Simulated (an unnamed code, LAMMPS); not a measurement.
# Glassy 83P2O5-8BaO-8K2O (mol %) (75 atoms): where an added charge goes, part 3 of 6

Does an extra electron or hole in glassy 83P2O5-8BaO-8K2O (mol %) (75 atoms) stay spread out, or do the atoms trap it?

unnamed code; Kohn-Sham DFT, PBE, PAW (set soft_2), plane waves.

The cell: 20 P, 1 Ba, 2 K and 52 O. The quench rate of 20 K/ps far exceeds what a furnace or splat quench reaches. The network of bonds at the start is that of the classical potential that made the cell. Only the Γ point is sampled, in a cell whose shortest periodic width is 10 Å. No spin–orbit coupling is included.

So far. Step 2 (Single point at the start): The r.m.s. force at the start is 1.7 eV/Å. Step 3 (Relaxation): The relaxation converged after 74 steps, 16.3 eV below its start, with a largest force component of 0.040 eV/Å.

## Step 4: Single point at the relaxed geometry

One more single point at the end of the walk gives the fuller output and checks the residual forces.

Input file input.yaml:

```yaml
crystal:
  lattice:
    - [10.08436, 0.0, 0.0]
    - [0.0, 10.08436, 0.0]
    - [0.0, 0.0, 10.08436]
  atoms:
    - { symbol: P, position: [0.12422, 0.45102, 0.76451] }
    - { symbol: P, position: [0.42632, 0.58528, 0.12968] }
    - { symbol: P, position: [0.53689, 0.31511, 0.22918] }
    - { symbol: P, position: [0.48939, 0.43957, 0.48812] }
    - { symbol: P, position: [0.39898, 0.49698, 0.85946] }
    - { symbol: P, position: [0.39296, 0.09154, 0.14163] }
    [... 63 atom lines left out ...]
    - { symbol: O, position: [0.49863, 0.37509, 0.86964] }
    - { symbol: O, position: [0.1613, 0.33201, 0.1072] }
    - { symbol: O, position: [0.99494, 0.73806, 0.70179] }
    - { symbol: O, position: [0.75906, 0.69364, 0.64226] }
    - { symbol: O, position: [0.39741, 0.18669, 0.00097] }
    - { symbol: O, position: [0.48395, 0.32318, 0.5951] }
kpoints:
  mp_grid: { grid: [1, 1, 1] }
hamiltonian:
  xc: pbe
scf:
  occupations: { method: fixed }
output:
  forces: true
  stress: true
  populations: intrinsic
  dos:
    method: { smearing: { sigma: 0.1 } }
    de: 0.1
    projected: { site_lists: { Ba: [Ba], K: [K], O: [O], P: [P] } }
  eigenvalues: true
  write_density: true
  write_potential: true
  volumetric_format: npy
  elf: true
```

Command:

```
dft run input.yaml --threads 4 --pin off --max-ram 8192MiB --backend cpu --events-out ev --progress --plain --runs-dir out
```

Numbers of over 12 decimals in the logs are rounded to 6 here.

Output:

```text
[...]
Crystal: 75 atoms, lattice volume = 1025.522 Å³
Basis set: ecut = 420 eV, 20005 PW (Γ), exchange–correlation on 144×144×144 points (8 copies of the dense FFT grid, shifted against one another)
Bands: 295, of which v1, the nominal top of the filled ones, is band 220 counted from 1 (219 counted from 0)
Symmetry: 1 space group operations
[...]
k-points: 1
[...]
SCF iter   1: F=—  HF=-53665.017003 eV  |F-HF|=—  |Δ(HF+E_count)|=         —  Δρ=3.79e-3  dr2=1.51e-1  ethr=1.77e-3  ⟨swp⟩=6.0  Hψ=1207  notcnv=0  defer=73
[...]
SCF iter   9: F=-53665.001402 eV  HF=-53665.001402 eV  |F-HF|=5.18e-9  |Δ(HF+E_count)|=   2.79e-7  Δρ=2.79e-6  dr2=7.77e-8  ethr=2.27e-11  ⟨swp⟩=28.0  Hψ=3524  notcnv=0
SCF 1 converged in 9 iterations: F = -53665.001402 eV  dr2 = 7.77e-8
[...]
SCF converged after 9 iterations
Free energy (F): -53665.001402 eV
[...]
Internal energy: -53665.001402 eV  (E = F + TS)
E sigma→0 (E₀):  -53665.001402 eV
Fermi energy:    3.338702 eV
[...]
--- Forces (eV/Å), atoms counted from 1 ---
  atom   1  P     -0.01685487    -0.00107225    -0.00039131
  atom   2  P      0.00434868     0.02861258     0.01052384
  atom   3  P     -0.02353171     0.02371427    -0.03795083
  atom   4  P      0.02994869    -0.00943157    -0.01085007
  atom   5  P     -0.02088694     0.00715381    -0.01249253
  atom   6  P     -0.01003744     0.00495368     0.01829936
  atom   7  P     -0.01863038    -0.00602225    -0.00455351
  atom   8  P      0.01037174    -0.01592741     0.00016957
  atom   9  P     -0.01628779    -0.01896756    -0.00280170
  atom  10  P     -0.03521213     0.01082830    -0.01096774
  atom  11  P     -0.00930047    -0.02520727    -0.00992826
  atom  12  P     -0.01317544    -0.01994836     0.00227437
  atom  13  P      0.02518171     0.02308999     0.00866544
  atom  14  P      0.01890371     0.00416116    -0.02056115
[...]
atom  74  O      0.00280475    -0.00420463    -0.00599040
  atom  75  O     -0.02927348     0.00446110     0.01378090
  max |Σ_I F_I| component: 9.95e-5 eV/Å
--- Stress (GPa, compression-positive) ---
        1.584224      -0.978347      -0.127320
       -0.978348       1.930530      -0.647140
       -0.127320      -0.647138       4.010102
  P = ⅓ Tr σ = 2.5083 GPa (25.083 kbar)
--- Band table (eV) ---
[...]
--- intrinsic populations: 75 sites ---
  site symbol       q [e]
     0      P      2.9357
     1      P      2.8589
     2      P      2.8416
[...]
74      O      6.8655
  spilling = 0.000000 (of n_electrons = 440.000000)
```

Elapsed: 7.6 s, on 4 threads of Intel Xeon Platinum 8488C (Sapphire Rapids), shared host; peak memory 1.3 GiB.

Numbers from this run:

```
free energy                                      : -53665.0014 eV
free energy per atom                             : -715.5334 eV/atom
SCF cycles                                       : 9
pressure                                         : 2.508 GPa
r.m.s. force component                           : 0.01164 eV/Å
longest force                                    : 0.05414 eV/Å
Fermi energy                                     : 3.339 eV
gap (highest filled to lowest empty level) : 3.645 eV
```

Intrinsic-atomic-orbital charges by element and coordination:

```
element  coordination  atoms  mean charge (e)  spread   least    most
     Ba           all      1             1.82       0    1.82    1.82
      K           all      2            0.816  0.0068   0.809   0.823
      K             5      1            0.809       0   0.809   0.809
      K             6      1            0.823       0   0.823   0.823
      O           all     52           -0.887  0.0604   -1.06  -0.816
      O             1      8           -0.905  0.0502  -0.991  -0.838
      O             2     41           -0.877  0.0559   -1.02  -0.816
      O             3      3           -0.963  0.0766   -1.06  -0.873
      P           all     20             2.13  0.0442    2.06    2.23
      P             4     19             2.13  0.0453    2.06    2.23
      P             5      1             2.14       0    2.14    2.14
```

Density of states as counts of states in windows of 1 eV (from the Fermi level), total and the larger projections:

```
from (eV)  to (eV)  total   O p  P p  O s
      -10       -9   15.0   8.9  3.1  0.6
       -9       -8   13.6   9.4  3.3  0.4
       -8       -7    4.1   2.9  0.8  0.2
       -7       -6   20.6  15.0  2.1  2.5
       -6       -5   35.2  27.4  2.8  3.4
       -5       -4   40.1  33.1  2.4  2.9
       -4       -3   46.0  40.7  1.6  2.2
       -3       -2   37.0  33.6  1.5  0.9
       -2       -1   51.7  47.4  2.4  0.5
       -1        0   21.8  20.7  0.4  0.1
        0        1    1.5   1.5  0.0  0.0
        1        3    0.0   0.0  0.0  0.0
        3        4    2.0   0.3  0.2  0.4
        4        5    4.0   0.7  1.0  0.6
```

With fixed occupations the program's Fermi level is the highest filled level; weight inside the gap is the broadening of levels at its edges.

Between -26 and -10 eV lie 149 more states.

The levels nearest the highest filled one (over half full), pooled over k-points and spins:

```
level less the highest filled one (eV)  occupation
                                -0.501           2
                                -0.450           2
                                -0.391           2
                                -0.338           2
                                -0.228           2
                                     0           2
                                  3.64           0
                                  4.39           0
                                  4.53           0
                                  5.11           0
                                  5.43           0
                                  5.51           0
```

Valence density in the bc plane at fractional x = 0.143, with atoms of P and K and O within 0.2 Å of it. It is the smooth field of the valence electrons, not physical close to the nuclei.

Ten steps, logarithmic in the rise over the least value, from '_' (0.0 e/Å³) to '@' (6.9 e/Å³), each cell a mean:
```
%%**--____________....____..::::::....::----::::--**%%%%
%%**--..______________....--==++==::..__....__..--##%%%%
##++::____________....::--++**##**==..__________::++##%%
==::..______..::::------==++####**--..__________..--==++
::::..______::==++++++====++**++==::..____________..::::
++==--..__..--++####**++----====::..______________..--++
%%##==::....::++####**++====++==::..______________::++%%
@@##++--......--======--==++**++==::..........__..::++%%
##**++==::............::--**%%%%**==--------::....::==**
++++====--::..________..--**%%##**====++****++::....::==
==----====::..__________::==++++==--==**%%%%**--....::==
++++======::..____________..::::::::--++####++--::::==++
**++==--::..______________________..::--======----==**##
**==::......________________________....::--------==**##
==--............______________________::--++++==----==++
::..__..::----::..________________....--**%%%%##==::::::
______..::====--..__________..::::::--==##@@@@%%++::____
______..::----::::..______..::--======++**%%%%**--..____
..........::::------::..__..::--==++==--++++++--::______
..::......::--==++**++--......::====----==++--::______..
..::::....::==**%%@@%%++::......::====******==::..____..
..........::--**%%@@%%++::..____..--++##%%%%**--..____..
::....__....::==**##**==::________::==##@@@@##==::..::::
++--..______..::------::..________..--++####++--::==****
```
Columns run along b (10.1 Å), rows up along c (10.1 Å). Atoms in or near the plane, at fractional coordinates: P at (0.45, 0.76), P at (0.68, 0.19), K at (0.97, 0.94), O at (0.74, 0.06), O at (0.78, 0.31), O at (0.33, 0.11).

ELF in the bc plane at fractional x = 0.143, with atoms of P and K and O within 0.2 Å of it. It is the smooth field of the valence electrons, not physical close to the nuclei.

Values, 13 rows by 16 columns, each cell a mean:
```
0.84 0.46 0.01 0.01 0.06 0.09 0.05 0.26 0.58 0.45 0.11 0.38 0.39 0.14 0.77 0.75
0.71 0.28 0.01 0.08 0.25 0.24 0.27 0.62 0.79 0.81 0.42 0.02 0.01 0.08 0.64 0.80
0.33 0.19 0.02 0.38 0.76 0.73 0.46 0.23 0.62 0.56 0.22 0.01 0.01 0.00 0.08 0.27
0.78 0.65 0.11 0.34 0.81 0.77 0.52 0.24 0.46 0.22 0.04 0.03 0.02 0.01 0.43 0.82
0.74 0.60 0.23 0.06 0.31 0.39 0.19 0.60 0.79 0.67 0.23 0.28 0.30 0.09 0.30 0.73
0.29 0.11 0.31 0.08 0.02 0.01 0.12 0.70 0.81 0.54 0.40 0.77 0.77 0.41 0.06 0.34
0.60 0.29 0.29 0.06 0.01 0.00 0.03 0.20 0.24 0.11 0.27 0.56 0.59 0.31 0.37 0.70
0.70 0.13 0.05 0.11 0.12 0.03 0.00 0.00 0.00 0.01 0.03 0.17 0.37 0.29 0.44 0.82
0.27 0.04 0.41 0.71 0.56 0.12 0.00 0.03 0.12 0.09 0.12 0.65 0.64 0.70 0.20 0.31
0.05 0.04 0.28 0.45 0.22 0.11 0.07 0.07 0.36 0.39 0.27 0.66 0.70 0.75 0.28 0.01
0.37 0.20 0.06 0.26 0.54 0.68 0.55 0.08 0.21 0.40 0.16 0.18 0.42 0.16 0.02 0.11
0.18 0.12 0.06 0.40 0.75 0.61 0.80 0.25 0.03 0.18 0.59 0.71 0.72 0.49 0.04 0.05
0.44 0.07 0.02 0.13 0.54 0.74 0.53 0.08 0.02 0.05 0.50 0.77 0.78 0.44 0.29 0.63
```
Columns run along b (10.1 Å), rows up along c (10.1 Å). Atoms in or near the plane, at fractional coordinates: P at (0.45, 0.76), P at (0.68, 0.19), K at (0.97, 0.94), O at (0.74, 0.06), O at (0.78, 0.31), O at (0.33, 0.11).

Filled and empty levels are parted by 3.64 eV (at Γ alone); a semilocal functional tends to put such gaps too low. In a disordered cell it changes from sample to sample, and tail or defect levels can set it. Mean intrinsic-atomic-orbital charges: Ba +1.82, K +0.82, O -0.89, P +2.13 e.

## Step 5: An extra electron, atoms held

The electron count changes by one with the atoms held: a vertical process, on a uniform background, with spin and a narrow Fermi–Dirac smearing. Its energy against the neutral cell hangs on the program's zero of potential.

Input file input.yaml:

```yaml
crystal:
  lattice:
    - [10.08436, 0.0, 0.0]
    - [0.0, 10.08436, 0.0]
    - [0.0, 0.0, 10.08436]
  atoms:
    [... the 75 atom lines of step 4 ...]
total_charge: -1
kpoints:
  mp_grid: { grid: [1, 1, 1] }
hamiltonian:
  xc: pbe
scf:
  occupations: { method: fermi_dirac, width: 0.01 }
  lower_state_search: "off"
output:
  forces: true
  stress: true
  populations: true
  dos:
    method: { smearing: { sigma: 0.15 } }
    de: 0.1
    projected: { site_lists: { Ba: [Ba], K: [K], O: [O], P: [P] } }
  eigenvalues: true
  write_density: true
  write_potential: true
  volumetric_format: npy
magnetization:
  spin_polarized: true
  initial_magnetization: 1
```

Output:

```text
[...]
Crystal: 75 atoms, lattice volume = 1025.522 Å³
Basis set: ecut = 420 eV, 20005 PW (Γ), exchange–correlation on 144×144×144 points (8 copies of the dense FFT grid, shifted against one another)
Bands: 296, of which v1, the nominal top of the filled ones, is band 221 counted from 1 (220 counted from 0)
Symmetry: 1 space group operations
[...]
k-points: 1
[...]
Starting moments: Σ|m| = 1 μB on 75 of 75 sites
[...]
SCF iter   1: F=—  HF=-53710.408136 eV  |F-HF|=—  |Δ(HF+E_count)|=         —  Δρ=5.59e-2 (↑5.56e-2 ↓5.59e-2)  dr2=1.71e2  dr2_m=9.58e-2  M=1.000 μB ∫|m|=1.045 μB  β_m=1.00  ethr=3.10e-3  ⟨swp⟩=17.0  Hψ=4495  notcnv=0  defer=3
[...]
spin=Collinear: Resta preconditioning applied to the charge; magnetization (m = ρ↑ − ρ↓) channel mixes plain (no charge-response kernel on spin).
SCF iter   2: F=—  HF=-53674.615259 eV  |F-HF|=—  |Δ(HF+E_count)|=         —  Δρ=2.89e-2 (↑2.89e-2 ↓2.88e-2)  dr2=5.76e1  dr2_m=1.16e-2  M=1.000 μB ∫|m|=1.042 μB  β_m=0.30  ethr=3.10e-3  ⟨swp⟩=3.0  Hψ=1119  notcnv=0  defer=140
[...]
SCF iter   8: F=—  HF=-53657.852951 eV  |F-HF|=—  |Δ(HF+E_count)|=   2.30e-2  Δρ=1.11e-3 (↑1.11e-3 ↓9.36e-4)  dr2=8.21e-3  dr2_m=8.05e-3  M=0.950 μB ∫|m|=0.989 μB  β_m=0.30  ethr=1.10e-5  ⟨swp⟩=6.0  Hψ=936  notcnv=0  defer=138
[...]
spin-set hold released at iteration 8 (site moments contracting): the magnetisation degrees of freedom join the quasi-Newton model from the next iteration; the mixer history was flushed
SCF iter   9: F=—  HF=-53657.861505 eV  |F-HF|=—  |Δ(HF+E_count)|=   8.55e-3  Δρ=8.66e-4 (↑8.66e-4 ↓7.20e-4)  dr2=4.89e-3  dr2_m=5.03e-3  M=0.975 μB ∫|m|=1.019 μB  β_m=0.65  ethr=1.86e-6  ⟨swp⟩=4.0  Hψ=976  notcnv=0  defer=138
[...]
SCF iter  17: F=-53657.877082 eV  HF=-53657.877082 eV  |F-HF|=6.69e-10  |Δ(HF+E_count)|=   4.75e-9  Δρ=3.61e-7 (↑3.61e-7 ↓3.12e-7)  dr2=3.92e-9  dr2_m=1.90e-10  M=0.998 μB ∫|m|=1.070 μB  ethr=4.70e-12  ⟨swp⟩=7.5  Hψ=3632  notcnv=0
SCF 1 converged in 17 iterations: F = -53657.877082 eV  dr2 = 3.92e-9
[...]
SCF converged after 17 iterations
Magnetization: 0.9977 μB (220.9989 up, 220.0011 down)
Absolute magnetization: 1.0705 μB (∫|ρ↑−ρ↓|, with the PAW one-centre terms)
[...]
Per-site moments (μB) at R_I (Å): [(0.00106402, 0.603061), (0.051804, 0.647320), (0.00714112, 0.604847), (0.00388888, 0.600015), (0.00322631, 0.630233), [...]
Free energy (F): -53657.877082 eV
[...]
Internal energy: -53657.876905 eV  (E = F + TS)
E sigma→0 (E₀):  -53657.876993 eV
Entropy (-TS):   -0.000178 eV (-0.002 meV/atom)
Fermi energy:    7.281338 eV
[...]
--- Forces (eV/Å), atoms counted from 1 ---
  atom   1  P      0.18480396     0.11096206     0.06753209
  atom   2  P      0.30557292     0.28328065    -0.25109880
  atom   3  P     -0.30740761     0.48132901    -0.43288038
  atom   4  P      0.07270788     0.14730014    -0.20687188
  atom   5  P     -0.13964525     0.25975148     0.52658158
  atom   6  P      0.06877795     0.12294002     0.17787912
  atom   7  P     -0.04655854     0.08360429    -0.34815836
  atom   8  P     -0.01355715     0.14534557     0.42976429
  atom   9  P     -0.00611723     0.01636081    -0.04070520
  atom  10  P     -0.05013639     0.17256822     0.09729140
  atom  11  P     -0.05679088    -0.11480200     0.64121144
  atom  12  P     -0.16470722    -0.08951417     0.03106878
  atom  13  P     -0.09288813    -0.00650500     0.27621197
  atom  14  P      0.14714261     0.05916638    -0.10954627
[...]
atom  74  O     -0.07629829    -0.07467246     0.01735143
  atom  75  O      0.00137536    -0.08497720     0.14725491
  max |Σ_I F_I| component: 1.05e-5 eV/Å
--- Stress (GPa, compression-positive) ---
        3.393474      -0.826942       0.104217
       -0.826942       3.650873      -0.609950
        0.104216      -0.609948       5.133803
  P = ⅓ Tr σ = 4.0594 GPa (40.594 kbar)
--- Band table (eV) ---
[...]
--- Löwdin populations: 75 sites ---
  site symbol       q [e]    m [muB]
     0      P      2.9105     0.0059
     1      P      2.9299     0.1563
     2      P      2.8311     0.0278
[...]
74      O      6.7393     0.0062
  spilling = 0.017802 (of n_electrons = 441.000000)
```

It took 22 s on 4 threads; peak memory 2 GiB.

An extra electron, atoms held: the energy stands 7.12 eV above that of the reference, with a moment of 1.00 μB.

The levels nearest the highest filled one (over half full), pooled over k-points and spins:

```
level less the highest filled one (eV)  occupation
                                 -4.09           1
                                 -4.05           1
                                 -4.05           1
                                     0       0.999
                                 0.136       0.001
                                 0.655           0
                                 0.830           0
                                 0.912           0
```

Spin density in the bc plane at fractional x = 0.143, with atoms of P and K and O within 0.2 Å of it.

Ten even steps from '0' (-0.15 × 1e-2 e/Å³) to '9' (3.29 × 1e-2 e/Å³), each cell a mean:
```
0000000000000000000000000000
0000000000000000000000000000
0000000000000000000000000000
0000000000000000000000000000
0000000000000000000000000000
0000000000000000000000000000
0000000000001100000000000000
1000000000000000000000000000
0001100000000001001100000000
0001100000000000001000000000
0001100000000000000011000000
0111100000000000000011000000
0011000000000000000000000000
0000000000000000000000011000
0000000000000000000000011000
0000000000000000000012000000
0000000000000000122128200000
0000000000000000267302100000
0000000000000001398200000000
0000000000000001484000000000
0000000001000001253000000000
0000000011000000111142000000
0000000000000000000120000000
0000000000000000000000000000
```
Columns run along b (10.1 Å), rows up along c (10.1 Å). Atoms in or near the plane, at fractional coordinates: P at (0.45, 0.76), P at (0.68, 0.19), K at (0.97, 0.94), O at (0.74, 0.06), O at (0.78, 0.31), O at (0.33, 0.11).

(Continued in part 4 of 6.)

[Logs are printed without paths, hosts, clocks, repeated set-up lines and the standing remarks that a program may print on its own settings, such as how far it seeks lower states.]

[Hosts, paths, dates, database ids (printed as entryN), source tags and the programs' standing remarks are cut or masked in the printed files.]
